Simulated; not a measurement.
# blue phosphorene under honeycomb GaN, AB: dipole of the cell against applied field, fitted and tested on a withheld row

System: blue phosphorene under honeycomb GaN, AB, 2 P, 1 N and 1 Ga in the cell. Cell as run: a = 3.170, b = 3.170, c = 21.778 Å, angles 90.0, 90.0, 120.0°, 4 atoms. From the study “Stack of blue phosphorene under honeycomb GaN, shifted by a third of the diagonal in a perpendicular field”.

Method: plane-wave DFT, RPBE-D3(BJ), built-in PAW; response to a field along the normal, atoms held. Semilocal functionals give gaps that are too small, and excitons are not included. Spin-orbit coupling is left out. RPBE with D3(BJ) overbinds, and the relaxed cell is some per cent too small.

The table, with one value held back:

| applied field (V/Å) | dipole of the cell (e·Å) |
| --- | --- |
| -0.25 | -0.0730 |
| -0.03 | -0.0091 |
| 0 | -0.0004 |
| 0.03 | 0.0083 |
| 0.15 | ? |
| 0.25 | 0.0722 |

Fit the rows given and predict the dipole of the cell at applied field = 0.15 V/Å.

**Law.** In a weak field the induced dipole is proportional to the field, so the points should lie on a straight line whose intercept is the permanent dipole. In symbols, p = c0 + c1 F, with dipole of the cell in e·Å.

**Fit.** Least squares on 5 rows: the means are 0 for F and -4.0000e-4 for the value; the sums about the means are Sxx = 0.1268 and Sxy = 0.036822. So c1 = Sxy/Sxx = 0.290394 and c0 = -4.0000e-4 − c1 × 0 = -4.0000e-4.

```csv
applied field (V/Å),computed,fit,computed − fit
-0.25,-0.0730,-0.07300,0.00000
-0.03,-0.0091,-0.00911,0.00001
0,-0.0004,-0.00040,0.00000
0.03,0.0083,0.00831,-0.00001
0.25,0.0722,0.07220,0.00000
```

The slope, 0.29 e Å²/V, is the response of the cell; times 14.40 eV Å it is a polarisability volume α of 4.18 Å³. Over the cell's area of 8.705 Å², 4πα/A = 6.04 Å, which in a slab model is d (1 − 1/ε).

**Prediction.** At applied field = 0.15 V/Å the law predicts 0.04316 e·Å. The computed value is 0.0431 e·Å, within one unit of its last digit of the prediction. The row lies between fitted rows, so this is an interpolation. The miss is of the size of the rounding of the printed values.

Measured cost of this study's runs, whether or not they are used above (RPBE-D3(BJ), GaP2N, 4 atoms, k-mesh 18×18×1, cutoff 420 eV), all on 2 threads of Arm Neoverse N1, shared host:

| run | runs | wall time |
| --- | --- | --- |
| SCF, bands and DOS | 2 | 69 to 72 s each |
| SCF and bands | 4 | 31 to 33 s each |

[Logs are printed without paths, hosts, clocks, repeated set-up lines and the standing remarks that a program may print on its own settings, such as how far it seeks lower states.]

[Hosts, paths, dates, database ids (printed as entryN), source tags and the programs' standing remarks are cut or masked in the printed files.]

[Maps of the electrostatic potential energy from the program leave out the sawtooth potential of an applied field or a dipole correction, so their vacuum need not be flat; planar profiles and work functions include it.]
